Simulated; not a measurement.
# The 1T-HfSSe bilayer (AA) between two gates, part 3 of 3

How do the bands of the 1T-HfSSe bilayer (AA) follow a displacement field between two gates?

Plane-wave DFT, PBE-D3(BJ), built-in PAW.

So far, gap along the path (eV): step 3 (gated layer, displacement field 0, start network) 0.642; step 4 (displacement field 0.905 V/nm) 0.613; step 5 (displacement field 1.81 V/nm) 0.547; step 6 (displacement field 2.71 V/nm) 0.472.

## (7) Gated layer, displacement field 3.62 V/nm

The input, input.yaml:

```yaml
crystal:
  lattice:
    - [3.6679284319, 0.0, 0.0]
    - [-1.833964216, 3.1765192013, 0.0]
    - [0.0, 0.0, 48.8004742129]
  atoms:
    - { symbol: Se, position: [0.6666666667, 0.3333333333, 0.4077829226] }
    - { symbol: Hf, position: [0.0, 0.0, 0.4413315662] }
    - { symbol: S, position: [0.3333333333, 0.6666666667, 0.4700633647] }
    - { symbol: Se, position: [0.6666666667, 0.3333333333, 0.5299463922] }
    - { symbol: Hf, position: [0.0, 0.0, 0.5634233024] }
    - { symbol: S, position: [0.3333333333, 0.6666666667, 0.5922170774] }
  periodic: [true, true, false]
  symmetry: { detect: true }
kpoints:
  mp_grid: { grid: [24, 24, 1] }
  band_path:
    path: [[0, 0, 0], [0.5, 0, 0], [0.33333333, 0.33333333, 0], [0, 0, 0]]
    npoints: 16
hamiltonian:
  xc: pbe
  dispersion: d3bj
scf:
  occupations: { method: fermi_dirac, width: 0.02585 }
  convergence: { dr2_threshold: 1.0e-10 }
output:
  forces: true
  eigenvalues: true
  dos: { projected: true, e_range: [-3, 3], de: 0.01 }
  write_potential: true
  write_density: true
  volumetric_format: npy
  elf: true
external_charges:
  - { charge: 0, barrier: 10, axis: 3, height: 32.4, sigma: 0.25 }
  - { charge: -0.023302, axis: 3, height: 33.9, sigma: 0.5 }
  - { charge: 0, barrier: 10, axis: 3, height: 16.4, sigma: 0.25 }
  - { charge: 0.023302, axis: 3, height: 14.9, sigma: 0.5 }
```

On the command line:

```bash
> dft run input.yaml --threads 4 --pin off --max-ram 8192MiB --backend cpu --events-out ev --progress --plain --runs-dir out
```

Numbers of over 12 decimals in the logs are rounded to 6 here.

Log:

```text
[...]
Crystal: 6 atoms, lattice volume = 568.586 Å³
Basis set: ecut = 420 eV, 11071 PW (Γ), exchange–correlation on 50×50×720 points (8 copies of the dense FFT grid, shifted against one another)
Bands: 58, of which v1, the nominal top of the filled ones, is band 48 counted from 1 (47 counted from 0)
Symmetry: 6 space group operations
[...]
k-points: 61 of 576 (time reversal used)
[...]
--- Band table (eV; the first three rows and the last of 61) ---
  k-point 0: bands = [... 44 lower, -5.9272, -5.9272, -5.5845, -5.5845, -4.3019, -4.3019, -3.9507, -3.9507, ... 6 higher]
  k-point 1: bands = [... 44 lower, -6.0877, -5.9938, -5.7553, -5.6497, -4.2776, -4.2252, -3.9262, -3.8740, ... 6 higher]
  k-point 2: bands = [... 44 lower, -6.2655, -6.1632, -6.1582, -5.8120, -4.2800, -4.0302, -3.9286, -3.6797, ... 6 higher]
  k-point 60: bands = [... 44 lower, -8.0856, -7.7891, -7.7372, -7.7307, -3.5433, -3.1775, -3.0228, -2.8362, ... 6 higher]
[key lines of the parts left out:]
SCF converged after 17 iterations
Free energy (F): -44195.420842 eV
Fermi energy:    -5.402995 eV
```

Run time: 2.5 min. Hardware: 4 threads of Arm Neoverse V1, shared host; peak memory 2.2 GiB; 9.7 min of CPU time.

The gap, the smaller of path and mesh, is 0.395 eV.

## (8) Gated layer, displacement field -1.81 V/nm

input.yaml, as its differences from that of step 7:

```diff
@@ -35,4 +35,4 @@
   - { charge: 0, barrier: 10, axis: 3, height: 32.4, sigma: 0.25 }
-  - { charge: -0.023302, axis: 3, height: 33.9, sigma: 0.5 }
+  - { charge: 0.011651, axis: 3, height: 33.9, sigma: 0.5 }
   - { charge: 0, barrier: 10, axis: 3, height: 16.4, sigma: 0.25 }
-  - { charge: 0.023302, axis: 3, height: 14.9, sigma: 0.5 }
+  - { charge: -0.011651, axis: 3, height: 14.9, sigma: 0.5 }
```

Log:

```text
[...]
Crystal: 6 atoms, lattice volume = 568.586 Å³
Basis set: ecut = 420 eV, 11071 PW (Γ), exchange–correlation on 50×50×720 points (8 copies of the dense FFT grid, shifted against one another)
Bands: 58, of which v1, the nominal top of the filled ones, is band 48 counted from 1 (47 counted from 0)
Symmetry: 6 space group operations
[...]
k-points: 61 of 576 (time reversal used)
[...]
--- Band table (eV; the first three rows and the last of 61) ---
  k-point 0: bands = [... 44 lower, -5.8090, -5.8090, -5.5987, -5.5987, -4.1738, -4.1738, -4.0089, -4.0089, ... 6 higher]
  k-point 1: bands = [... 44 lower, -5.9771, -5.8760, -5.7657, -5.6637, -4.1493, -4.0971, -3.9837, -3.9312, ... 6 higher]
  k-point 2: bands = [... 44 lower, -6.3339, -6.1121, -6.0411, -5.8250, -4.1517, -3.9864, -3.9020, -3.7354, ... 6 higher]
  k-point 60: bands = [... 44 lower, -7.9046, -7.8787, -7.7440, -7.6934, -3.4176, -3.2473, -2.9273, -2.7070, ... 6 higher]
[key lines of the parts left out:]
SCF converged after 18 iterations
Free energy (F): -44195.448267 eV
Fermi energy:    -5.353088 eV
```

Wall time 2.4 min (4 threads); peak memory 2.2 GiB; 9.6 min of CPU time.

The density of states has structure finer than the step of the table below, so its rows give means over 0.1 eV, whole bins alone (the curve runs from -3 to 2.26 eV). Peaks (eV: height): -2.89: 10.9, -2.86: 20.0, -2.79: 9.13, -2.65: 7.93, -2.52: 10.1, -1.71: 7.96, -1.41: 9.19.

Density of states against energy, zero at the Fermi level of the run, which the smearing sets inside the gap; means over each step:

| energy (eV) | density of states (states/eV a cell) |
| --- | --- |
| -2.9 | 10.2 |
| -2.8 | 7.20 |
| -2.7 | 2.80 |
| -2.6 | 3.91 |
| -2.5 | 4.69 |
| -2.4 | 3.11 |
| -2.3 | 4.56 |
| -2.2 | 5.10 |
| -2.1 | 4.89 |
| -2.0 | 5.04 |
| -1.9 | 5.18 |
| -1.8 | 5.92 |
| -1.7 | 6.90 |
| -1.6 | 6.10 |
| -1.5 | 5.30 |
| -1.4 | 7.09 |
| -1.3 | 3.85 |
| -1.2 | 2.65 |
| -1.1 | 2.40 |
| -1.0 | 2.41 |
| -0.9 | 2.68 |
| -0.8 | 1.61 |
| -0.7 | 0.918 |
| -0.6 | 0.688 |
| -0.5 | 0.535 |
| -0.4 | 0.332 |
| -0.3 | 0.210 |
| -0.2 | 0.00252 |
| -0.1 | 0 |
| 0.0 | 0 |
| 0.1 | 0 |
| 0.2 | 0 |
| 0.3 | 0.542 |
| 0.4 | 1.08 |
| 0.5 | 1.79 |
| 0.6 | 2.22 |
| 0.7 | 2.28 |
| 0.8 | 2.44 |
| 0.9 | 2.59 |
| 1.0 | 2.79 |
| 1.1 | 3.08 |
| 1.2 | 4.12 |
| 1.3 | 4.65 |
| 1.4 | 4.16 |
| 1.5 | 3.69 |
| 1.6 | 2.39 |
| 1.7 | 2.75 |
| 1.8 | 2.83 |
| 1.9 | 3.00 |
| 2.0 | 2.85 |
| 2.1 | 2.83 |
| 2.2 | 3.10 |

The gap, the smaller of path and mesh, is 0.522 eV.

## (9) The series together

This step: plane-wave DFT, PBE-D3(BJ), built-in PAW; response to a displacement field between two gates.

The potential behind each gate is read from every run and counted from the uncharged case.

This step gave:

* electrostatic distance between the gates: 9.042 Å
* geometric distance between the gates: 19.00 Å

Electron's potential behind the upper gate less behind the lower, less the value without field. Table of step of the electron's potential energy between the gates by displacement field D/eps0:

| displacement field D/eps0 (V/nm) | step of the electron's potential energy between the gates (eV) |
| --- | --- |
| -1.81 | -1.64 |
| 0.00 | 0 |
| 0.90 | 0.819 |
| 1.81 | 1.64 |
| 2.71 | 2.45 |
| 3.62 | 3.27 |

The smaller of the gaps on the path and on the k-mesh, counted as 0 under 0.03 eV. Gap against displacement field D/eps0:

| displacement field D/eps0 (V/nm) | gap (eV) |
| --- | --- |
| -1.81 | 0.522 |
| 0.00 | 0.642 |
| 0.90 | 0.613 |
| 1.81 | 0.547 |
| 2.71 | 0.472 |
| 3.62 | 0.395 |

By hand: 3.62 V/nm over the 19.00 Å between the sheets would give 6.88 V in vacuum; the run has 3.27 V, as over 9.04 Å.

## (10) A changed input

This step: plane-wave DFT, PBE-D3(BJ), built-in PAW.

An input spoilt on purpose, to show how the run answers: it repeats the earlier run at 0.905 V/nm with kpoints.mp_grid.grid from [24, 24, 1] to [1, 1, 1], and scf.max_iter set to 100.

input.yaml, the sections that differ from step 8:

```yaml
kpoints:
  mp_grid: { grid: [1, 1, 1] }
  band_path:
    path: [[0, 0, 0], [0.5, 0, 0], [0.33333333, 0.33333333, 0], [0, 0, 0]]
    npoints: 16
scf:
  occupations: { method: fermi_dirac, width: 0.02585 }
  convergence: { dr2_threshold: 1.0e-10 }
  max_iter: 100
output:
  forces: true
  eigenvalues: true
  write_potential: true
  write_density: true
  volumetric_format: npy
external_charges:
  - { charge: 0, barrier: 10, axis: 3, height: 32.4, sigma: 0.25 }
  - { charge: -0.005826, axis: 3, height: 33.9, sigma: 0.5 }
  - { charge: 0, barrier: 10, axis: 3, height: 16.4, sigma: 0.25 }
  - { charge: 0.005826, axis: 3, height: 14.9, sigma: 0.5 }
# crystal, hamiltonian: as in step 8
```

Log:

```text
[...]
Crystal: 6 atoms, lattice volume = 568.586 Å³
Basis set: ecut = 420 eV, 11071 PW (Γ), exchange–correlation on 50×50×720 points (8 copies of the dense FFT grid, shifted against one another)
Bands: 58, of which v1, the nominal top of the filled ones, is band 48 counted from 1 (47 counted from 0)
Symmetry: 6 space group operations
[...]
k-points: 1
[...]
SCF iter   1: F=—  HF=-44182.955477 eV  |F-HF|=—  |Δ(HF+E_count)|=         —  Δρ=3.72e-2  dr2=1.15e1  ethr=3.10e-3  ⟨swp⟩=12.0  Hψ=337  notcnv=0
[...]
SCF iter  26: F=-44179.794787 eV  HF=-44179.794787 eV  |F-HF|=1.16e-10  |Δ(HF+E_count)|=  1.16e-10  Δρ=5.63e-8  dr2=4.32e-11  ethr=1.00e-12  ⟨swp⟩=23.0  Hψ=491  notcnv=0
SCF 1 converged in 26 iterations: F = -44179.794787 eV  dr2 = 4.32e-11
[...]
SCF converged after 26 iterations
Free energy (F): -44179.794787 eV
[...]
Internal energy: -44179.794787 eV  (E = F + TS)
E sigma→0 (E₀):  -44179.794787 eV
Entropy (-TS):   -0.000000 eV (-0.000 meV/atom)
Fermi energy:    -5.329261 eV
[...]
--- Forces (eV/Å), atoms and charges each counted from 1 ---
  atom   1  Se     0.00000000    -0.00000000     1.81527625
  atom   2  Hf     0.00000000    -0.00000000     0.41364753
  atom   3  S     -0.00000000     0.00000000    -3.06894584
  atom   4  Se     0.00000000    -0.00000000     2.63080234
  atom   5  Hf     0.00000000    -0.00000000     0.53846956
  atom   6  S     -0.00000000     0.00000000    -2.32419626
  external charge   1     0.00000000     0.00000000     0.01125611
  external charge   2     0.00000000     0.00000000    -0.00026387
  external charge   3     0.00000000     0.00000000    -0.01630992
  external charge   4     0.00000000     0.00000000     0.00026314
  max |Σ_I F_I| component, the external charges' with the atoms': 9.59e-7 eV/Å
--- Band table (eV) ---
  k-point 0: bands = [... 44 lower, -6.2777, -6.2777, -5.7965, -5.7965, -4.8620, -4.8620, -4.5621, -4.4221, ... 6 higher]
```

Elapsed: 25 s, on 4 threads; peak memory 1.5 GiB; 98 s of CPU time.

| quantity | this run | earlier run | difference |
| --- | --- | --- | --- |
| potential beyond the upper barrier and gate, less the barrier, from the Fermi level (eV) | 5.175 | 5.796 | -0.62 |

It moves by -0.62 eV.

The fault (one k-point for a small cell) shows in the results, which are not taken further.

## (11) Varying the input: crystal.symmetry = {"detect": false}

Another changed input: it repeats the earlier run at 0.905 V/nm with crystal.symmetry from detect: true to detect: false.

input.yaml, as its differences from that of step 10:

```diff
@@ -13,5 +13,5 @@
   periodic: [true, true, false]
-  symmetry: { detect: true }
+  symmetry: { detect: false }
 kpoints:
-  mp_grid: { grid: [1, 1, 1] }
+  mp_grid: { grid: [24, 24, 1] }
   band_path:
@@ -25,3 +25,2 @@
   convergence: { dr2_threshold: 1.0e-10 }
-  max_iter: 100
 output:
```

Log:

```text
[...]
Crystal: 6 atoms, lattice volume = 568.586 Å³
Basis set: ecut = 420 eV, 11071 PW (Γ), exchange–correlation on 50×50×720 points (8 copies of the dense FFT grid, shifted against one another)
Bands: 58, of which v1, the nominal top of the filled ones, is band 48 counted from 1 (47 counted from 0)
Symmetry: 1 space group operations
k-points: 290 of 576 (time reversal used)
[...]
SCF iter   1: F=—  HF=-44196.867629 eV  |F-HF|=—  |Δ(HF+E_count)|=         —  Δρ=2.38e-2  dr2=5.04e0  ethr=3.10e-3  ⟨swp⟩=12.7  Hψ=103759  notcnv=0  defer=3
[...]
SCF iter  17: F=-44195.454665 eV  HF=-44195.454665 eV  |F-HF|=5.31e-10  |Δ(HF+E_count)|=  2.18e-10  Δρ=6.31e-8  dr2=7.25e-11  ethr=1.00e-12  ⟨swp⟩=8.2  Hψ=108152  notcnv=0
SCF 1 converged in 17 iterations: F = -44195.454665 eV  dr2 = 7.25e-11
[...]
SCF converged after 17 iterations
Free energy (F): -44195.454665 eV
[...]
Internal energy: -44195.454665 eV  (E = F + TS)
E sigma→0 (E₀):  -44195.454665 eV
Entropy (-TS):   -0.000000 eV (-0.000 meV/atom)
Fermi energy:    -5.377687 eV
[...]
--- Forces (eV/Å), atoms and charges each counted from 1 ---
  atom   1  Se    -0.00000000     0.00000000    -0.00708617
  atom   2  Hf    -0.00000000    -0.00000000     0.03019961
  atom   3  S      0.00000000    -0.00000000    -0.01449379
  atom   4  Se     0.00000000    -0.00000000    -0.01265091
  atom   5  Hf     0.00000000     0.00000000     0.02823921
  atom   6  S     -0.00000000     0.00000000    -0.02149842
  external charge   1     0.00000000     0.00000000     0.00373026
  external charge   2     0.00000000     0.00000000    -0.00026366
  external charge   3     0.00000000     0.00000000    -0.00644006
  external charge   4     0.00000000     0.00000000     0.00026342
  max |Σ_I F_I| component, the external charges' with the atoms': 5.00e-7 eV/Å
--- Band table (eV; the first three rows and the last of 290) ---
  k-point 0: bands = [... 44 lower, -5.7845, -5.7845, -5.6682, -5.6682, -4.1546, -4.1546, -4.0566, -4.0566, ... 6 higher]
  k-point 1: bands = [... 44 lower, -5.9486, -5.8525, -5.8386, -5.7321, -4.1303, -4.0778, -4.0315, -3.9794, ... 6 higher]
  k-point 2: bands = [... 44 lower, -6.2659, -6.2083, -6.0191, -5.8921, -4.1325, -4.0341, -3.8821, -3.7850, ... 6 higher]
  k-point 289: bands = [... 44 lower, -7.6719, -7.0890, -6.9402, -6.7779, -5.0557, -4.9340, -2.1709, -2.0765, ... 6 higher]
```

Wall time 9.8 min (4 threads); peak memory 5.4 GiB.

Numbers from this step:

```
gap along the path                                                                  : 0.6125 eV
smallest direct gap along the path                                                  : 1.514 eV
gap, the smaller of path and mesh                                                   : 0.6125 eV
potential beyond the upper barrier and gate, less the barrier, from the Fermi level : 5.796 eV
```

Electronic bands along the path, in eV, zero at the Fermi level of the run, which the smearing sets inside the gap:

| point | band 45 | band 46 | band 47 | band 48 | band 49 | band 50 | band 51 | band 52 |
| --- | --- | --- | --- | --- | --- | --- | --- | --- |
| Γ | -0.41 | -0.41 | -0.29 | -0.29 | 1.22 | 1.22 | 1.32 | 1.32 |
| halfway | -1.47 | -1.36 | -1.22 | -1.07 | 0.76 | 0.87 | 2.47 | 2.58 |
| M | -2.29 | -1.71 | -1.56 | -1.40 | 0.32 | 0.44 | 3.21 | 3.30 |
| halfway | -2.63 | -2.36 | -2.16 | -1.92 | 1.16 | 1.37 | 2.91 | 3.02 |
| K | -2.54 | -2.49 | -2.40 | -2.40 | 1.97 | 2.10 | 2.47 | 2.64 |
| halfway | -2.00 | -1.96 | -1.40 | -1.21 | 1.40 | 1.53 | 1.86 | 2.02 |
| Γ | -0.41 | -0.41 | -0.29 | -0.29 | 1.22 | 1.22 | 1.32 | 1.32 |

| quantity | this run | earlier run | difference |
| --- | --- | --- | --- |
| gap along the path (eV) | 0.6125 | 0.6125 | 0 |
| smallest direct gap along the path (eV) | 1.514 | 1.514 | 0 |
| potential beyond the upper barrier and gate, less the barrier, from the Fermi level (eV) | 5.796 | 5.796 | 0 |

Nothing in the table moves by 0.01 in its unit.

## (12) What came out

| Item | Value |
| --- | --- |
| gap with uncharged gates | 0.642 eV |
| electrostatic distance between the gates | 9.04 Å |
| geometric distance between the gates | 19.0 Å |
| gap at 3.62 V/nm | 0.395 eV |

In words: The gap goes from 0.64 to 0.39 eV at 3.6 V/nm. The layers screen the field: the voltage is that of a vacuum gap 10.0 Å narrower than the real distance. The gates are charged sheets behind model barriers, not atoms. Gaps are the smaller of those on the path and on the mesh; band edges between these points would make them smaller still. Spin-orbit coupling is left out, which matters for the bands of elements this heavy.

[Logs are printed without paths, hosts, clocks, repeated set-up lines and the standing remarks that a program may print on its own settings, such as how far it seeks lower states.]

[Hosts, paths, dates, database ids (printed as entryN), source tags and the programs' standing remarks are cut or masked in the printed files.]

[Maps of the electrostatic potential energy from the program leave out the sawtooth potential of an applied field or a dipole correction, so their vacuum need not be flat; planar profiles and work functions include it.]

[The density of states shown here was stored with 400 of the rows of the run's finer table, so its peaks can read low, often by over a quarter, or be missed, and its means over a window can be off by a tenth or more.]
